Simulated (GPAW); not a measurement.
TlSe (GaSe-type monolayer), treated twice.

The cell holds 4 atoms: 2 Tl and 2 Se. Its edges and angles: a = 4.047 Å, b = 4.047 Å, c = 16.100 Å, α = 90.0°, β = 90.0°, γ = 120.0°. Vacuum lies along c.

```
Tl Se
1.0
     4.04675    0.00000    0.00000
    -2.02338    3.50459    0.00000
     0.00000    0.00000   16.10000
Tl Se
2 2
Direct
  0.33333 0.66667 0.58625
  0.33333 0.66667 0.41375
  0.66667 0.33333 0.66733
  0.66667 0.33333 0.33267
```

The structure was relaxed with LDA. The runs that relaxed it are not among those shown. Spin-orbit coupling is left out unless a run names it.

The first (GPAW, one-shot HSE06 on LDA, PAW, 6×6×1 mesh, static) moved the gap on the mesh from 0.88 eV to 1.48 eV.

What gap does the second give (GPAW, G0W0 on LDA, PAW, 6×6×1 mesh, 111 bands, screening to 36 eV, full frequency, Hilbert transform)?

1.91 eV, that is +0.43 eV from the first. The hybrid holds a fixed share of exchange, while G0W0 computes the screening of this system.

These stock PAW sets were not made for GW; the filled d or f shell of Se lies in the frozen core, which bears on start and correction.

In the G0W0 run levels were corrected at 2 k points alone, so a gap called «on the mesh» is the least over those, and an edge elsewhere would be missed.

Wall times in the study that this comes from, which may hold more runs than are used here (GPAW, TlSe, 4 atoms, cutoff 450 eV), all on 8 MPI ranks of Arm Neoverse N1, shared host:

| run | level | k-mesh | bands | screening cutoff | frequencies | wall time |
| --- | --- | --- | --- | --- | --- | --- |
| SCF | LDA | 9×9×1 | – | – | – | 11 s |
| states at fixed density | LDA | 6×6×1 | 250 | – | – | 2 min |
| G0W0 | LDA | 6×6×1 | 111 | 36 eV | full frequency | 57 s |
| hybrid levels | HSE06 on LDA | 6×6×1 | – | – | – | 5.7 s |

Each time is that of one step. Some steps read the files of earlier runs, which need not all be listed here.

[Paths, hosts, dates, memory and timing lines, banners, echoed tables and standing remarks are left out of the program output.]

[Logs are printed without paths, hosts, clocks, repeated set-up lines and the standing remarks that a program may print on its own settings, such as how far it seeks lower states.]

[Runs of the session that timed out or met a known fault of the program may be left out.]

[Hosts, paths, dates, database ids (printed as entryN), source tags and the programs' standing remarks are cut or masked in the printed files.]
